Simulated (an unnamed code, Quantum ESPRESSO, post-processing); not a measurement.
# Screening and band shifts of honeycomb GeS, 2 layers, AA stacking, part 2 of 2

Aim: how honeycomb GeS, 2 layers, AA stacking screens a field along its normal, and what the field does to its bands.

Quantum ESPRESSO 7.5; plane-wave DFT, RPBE, GBRV ultrasoft pseudopotentials made under PBE; geometry and cross-check by the unnamed code with PAW datasets.

So far. Step 13 (Bands along a path: field 0.3 V/Å): Along this path the valence top lies between K and Γ and the conduction bottom between Γ and M. Step 14 (Density by pp.x): The density integrates to 40.000 electrons, as the 40 of the input ask.

### Step 16. Charge moved by a field of 0.2 V/Å

This step gave:

| Property | Result |
| --- | --- |
| largest charge moved across a plane | 0.001124 e/Å² |
| dipole step | -1.518 eV |

Planar mean against z:

z (Å), planar mean (e/Å³) and a bar from the least value:
```
      2.5    0.00000 ###############
      3.0    0.00000 ###############
      3.5    0.00000 ###############
      4.0    0.00000 ###############
      4.5    0.00000 ###############
      5.0    0.00001 ###############
      5.5    0.00003 ################
      6.0    0.00007 ################
      6.5    0.00016 ###################
      7.0    0.00038 #######################
      7.5    0.00068 ##############################
      8.0    0.00055 ###########################
      8.5    0.00027 #####################
      9.0    0.00009 #################
      9.5   -0.00012 ############
     10.0   -0.00009 #############
     10.5   -0.00017 ###########
     11.0   -0.00038 #######
     11.5   -0.00013 ############
     12.0    0.00028 #####################
     12.5    0.00036 #######################
     13.0    0.00023 ####################
     13.5    0.00005 ################
     14.0   -0.00011 ############
     14.5   -0.00008 #############
     15.0   -0.00026 #########
     15.5   -0.00068 
     16.0   -0.00057 ##
     16.5   -0.00030 ########
     17.0   -0.00013 ############
     17.5   -0.00006 ##############
     18.0   -0.00002 ##############
     18.5   -0.00001 ###############
     19.0    0.00000 ###############
     19.5    0.00000 ###############
     20.0    0.00000 ###############
     20.5    0.00000 ###############
     21.0    0.00000 ###############
```

The running integral, electrons below z by z:

| z (Å) | running integral, electrons below z (e/Å²) |
| --- | --- |
| 3.0 | 6.4e-8 |
| 3.5 | 1.9e-7 |
| 4.0 | 5.6e-7 |
| 4.5 | 1.7e-6 |
| 5.0 | 4.9e-6 |
| 5.5 | 1.4e-5 |
| 6.0 | 3.8e-5 |
| 6.5 | 9.8e-5 |
| 7.0 | 2.4e-4 |
| 7.5 | 5.3e-4 |
| 8.0 | 8.5e-4 |
| 8.5 | 0.00103 |
| 9.0 | 0.00111 |
| 9.5 | 0.00109 |
| 10.0 | 0.00103 |
| 10.5 | 9.8e-4 |
| 11.0 | 8.1e-4 |
| 11.5 | 6.8e-4 |
| 12.0 | 7.4e-4 |
| 12.5 | 9.3e-4 |
| 13.0 | 0.00106 |
| 13.5 | 0.00112 |
| 14.0 | 0.00109 |
| 14.5 | 0.00104 |
| 15.0 | 9.6e-4 |
| 15.5 | 6.9e-4 |
| 16.0 | 3.6e-4 |
| 16.5 | 1.6e-4 |
| 17.0 | 7.1e-5 |
| 17.5 | 2.9e-5 |
| 18.0 | 1.1e-5 |
| 18.5 | 3.8e-6 |
| 19.0 | 1.3e-6 |
| 19.5 | 4.5e-7 |
| 20.0 | 1.5e-7 |
| 20.5 | 5.0e-8 |

### Step 17. Polarisability from the dipole between 0 and 0.1 V/A

Numbers from this step:

* change of slope in the vacuum: 0.09998 eV/Å
* polarisability a cell: 6.348 Å³
* sheet polarisability 4πα/A: 7.596 Å

Change of the potential energy, second field less first against z:

z (Å), change of the potential energy, second field less first (eV) and a bar from the least value:
```
      0.0     -0.400 #######
      0.5     -0.735 
      1.0     -0.685 #
      1.5     -0.635 ##
      2.0     -0.585 ###
      2.5     -0.535 ####
      3.0     -0.485 #####
      3.5     -0.435 ######
      4.0     -0.385 ########
      4.5     -0.336 #########
      5.0     -0.286 ##########
      5.5     -0.236 ###########
      6.0     -0.187 ############
      6.5     -0.139 #############
      7.0     -0.096 ##############
      7.5     -0.061 ###############
      8.0     -0.041 ###############
      8.5     -0.033 ###############
      9.0     -0.031 ###############
      9.5     -0.031 ###############
     10.0     -0.029 ###############
     10.5     -0.025 ###############
     11.0     -0.016 ################
     11.5      0.000 ################
     12.0      0.018 ################
     12.5      0.031 #################
     13.0      0.037 #################
     13.5      0.038 #################
     14.0      0.037 #################
     14.5      0.039 #################
     15.0      0.043 #################
     15.5      0.053 #################
     16.0      0.078 ##################
     16.5      0.115 ##################
     17.0      0.159 ###################
     17.5      0.207 ####################
     18.0      0.256 #####################
     18.5      0.305 ######################
     19.0      0.355 ########################
     19.5      0.405 #########################
     20.0      0.455 ##########################
     20.5      0.505 ###########################
     21.0      0.555 ############################
     21.5      0.605 #############################
     22.0      0.655 ##############################
     22.5      0.419 #########################
```

### Step 18. Dipole against field

Dipole along the normal, dipole moment against applied field:

| applied field (V/Å) | dipole along the normal, dipole moment (e·Å) |
| --- | --- |
| 0.000 | 0.0877 |
| 0.100 | 0.132 |
| 0.200 | 0.176 |
| 0.300 | 0.220 |

### Step 19. Cross-check with the unnamed code: field 0.1 V/Å

A second code with its own PAW datasets, on the same atoms.

Level of this step: plane-wave DFT, PBE, unnamed-code PAW (unnamed code).

Input file input.yaml:

```yaml
crystal:
  lattice:
    - [3.4823665028, 0.0, 0.0]
    - [-1.7411832514, 3.0158178567, 0.0]
    - [0.0, 0.0, 23.02]
  atoms:
    - { symbol: S, position: [0.6666666667, 0.3333333333, 0.3730363508] }
    - { symbol: Ge, position: [0.3333333333, 0.6666666667, 0.432072331] }
    - { symbol: S, position: [0.6666666667, 0.3333333333, 0.567877839] }
    - { symbol: Ge, position: [0.3333333333, 0.6666666667, 0.6270134792] }
kpoints:
  mp_grid: { grid: [12, 12, 1] }
hamiltonian:
  xc: pbe
scf:
  occupations: { method: fermi_dirac, width: 0.054 }
  convergence: { dr2_threshold: 1.0e-09 }
efield:
  axis: 3
  dipole_correction: true
  ramp_position: 0.97
  ramp_width: 0.04
  amplitude: 0.1
output:
  write_potential: true
  write_density: true
  volumetric_format: npy
```

Run with:

```bash
> dft run input.yaml --threads 4 --pin off --max-ram 8192MiB --backend cpu --events-out ev --progress --plain --runs-dir out
```

The job ended after 4.4 s (4 threads of Arm Neoverse V1, shared host; peak memory 0.5 GiB; 17 s of CPU time).

This step gave:

```
free energy             : -10394.9300 eV
Fermi energy            : -0.3796 eV
gap by band count       : 1.336 eV
dipole along the normal : 0.1310 e·Å
```

At 0.1 V/Å the unnamed code's dipole is 0.1310 e Å against 0.1318 from pw.x, under another functional.

### Step 20. Cross-check with the unnamed code: field -0.1 V/Å

input.yaml, as its differences from the input of step 19:

```diff
@@ -22,3 +22,3 @@
   ramp_width: 0.04
-  amplitude: 0.1
+  amplitude: -0.1
 output:
```

The job ended after 4.5 s (4 threads; peak memory 0.5 GiB; 17 s of CPU time).

This step gave:

```
free energy             : -10394.9126 eV
Fermi energy            : -0.4450 eV
gap by band count       : 1.239 eV
dipole along the normal : 0.04232 e·Å
```

### Step 21. Dipole against field, the unnamed code

Dipole along the normal, dipole moment against applied field:

| applied field (V/Å) | dipole along the normal, dipole moment (e·Å) |
| --- | --- |
| -0.1000 | 0.0423 |
| 0.0000 | 0.0867 |
| 0.1000 | 0.131 |

### Step 22. Ground state, with mixing_mode = TF, mixing_beta = 0.2 and electron_maxstep = 60

A sensitivity test on the input.

Level of this step: plane-wave DFT, RPBE, GBRV ultrasoft pseudopotentials made under PBE (Quantum ESPRESSO 7.5). input_dft overrides the functional of the files.

Input file f1.w0.in:

```
&control
  prefix = 'f1.w0'
  outdir = './out'
  pseudo_dir = './pseudo'
  calculation = 'scf'
  tprnfor = .true.
  tefield = .true.
  dipfield = .true.
/
&system
  ibrav = 0
  nat = 4
  ntyp = 2
  ecutwfc = 40
  ecutrho = 200
  input_dft = 'rpbe'
  occupations = 'smearing'
  smearing = 'fd'
  degauss = 0.004
  edir = 3
  emaxpos = 0.97
  eopreg = 0.04
  eamp = 0.00194469
/
&electrons
  conv_thr = 1e-09
  mixing_beta = 0.2
  electron_maxstep = 60
  mixing_mode = 'TF'
/
ATOMIC_SPECIES
  S   32.0600  s_pbe_v1.4.uspp.F.UPF
  Ge  72.6300  ge_pbe_v1.4.uspp.F.UPF
CELL_PARAMETERS angstrom
  3.48236650277557 -0.00000000000000 -0.00000000000000
  -1.74118325138778 3.01581785669162 -0.00000000000000
  -0.00000000000000 -0.00000000000000 23.02000000000000
ATOMIC_POSITIONS crystal
  S   0.666666666667 0.333333333333 0.373036350769
  Ge  0.333333333333 0.666666666667 0.432072331031
  S   0.666666666667 0.333333333333 0.567877839039
  Ge  0.333333333333 0.666666666667 0.627013479162
K_POINTS automatic
  12 12 1 0 0 0
```

Run with:

```bash
> OMP_NUM_THREADS=1 mpirun -n 4 pw.x -nk 4 -in f1.w0.in > f1.w0.out
```

The run ended without convergence. The estimated SCF accuracy went from 0.271 Ry in the first cycle kept to 1e-08 Ry at best and 1e-08 Ry in the last.

More iterations help only where the error still falls; otherwise the mixing, the start or the set-up has to change.

### Step 23. The arithmetic

α = Δp/E = (0.13181 − (0.08773)) e Å / 0.1 V/Å = 0.4407 e Å²/V; times e/(4πε₀) = 14.40 V Å this is 6.347 Å³. With A = 10.502 Å², 4πα/A = 7.594 Å.

### Step 24. What came out

| Item | Value |
| --- | --- |
| polarisability along the normal, a cell | 6.35 Å³ |
| sheet polarisability 4πα/A | 7.60 Å |
| dipole without a field | 0.0877 e·Å |
| Kohn-Sham ionisation potential, upper face | 4.62 eV |
| gap along the path at 0 V/Å | 1.34 eV |
| gap along the path at 0.2 V/Å | 1.44 eV |
| gap along the path at 0.3 V/Å | 1.49 eV |

What this shows: The sheet answers a field with a polarisability of 6.35 Å³ a cell, or 4πα/A = 7.60 Å (RPBE, GBRV ultrasoft (made under PBE)). In pw.x the dipole follows the field linearly over the range tried. A perfect conductor 7.60 Å thick would screen alike; the outer atoms lie 5.85 Å apart. At 0.1 V/Å the sheet takes 0.760 eV off the potential drop. At 0.2 V/Å the gap along the path goes from 1.34 to 1.44 eV. Quantum ESPRESSO and the unnamed code give 6.348 and 6.382 Å³ for the polarisability (pw.x from 0 and 0.1 V/Å, the unnamed code from ±0.1 V/Å, under PBE), which agree. The ions stay at their zero-field places, so this is the electrons' response alone. Semilocal gaps are too small, and in strong fields empty levels can belong to the vacuum. Spin-orbit coupling is left out; depending on the atoms that carry the levels of interest, it can split and shift them by some tens of meV.

[Logs are printed without paths, hosts, clocks, repeated set-up lines and the standing remarks that a program may print on its own settings, such as how far it seeks lower states.]

[Hosts, paths, dates, database ids (printed as entryN), source tags and the programs' standing remarks are cut or masked in the printed files.]

[Maps of the electrostatic potential energy from the unnamed code leave out the sawtooth potential of an applied field or a dipole correction, so their vacuum need not be flat; planar profiles and work functions include it.]
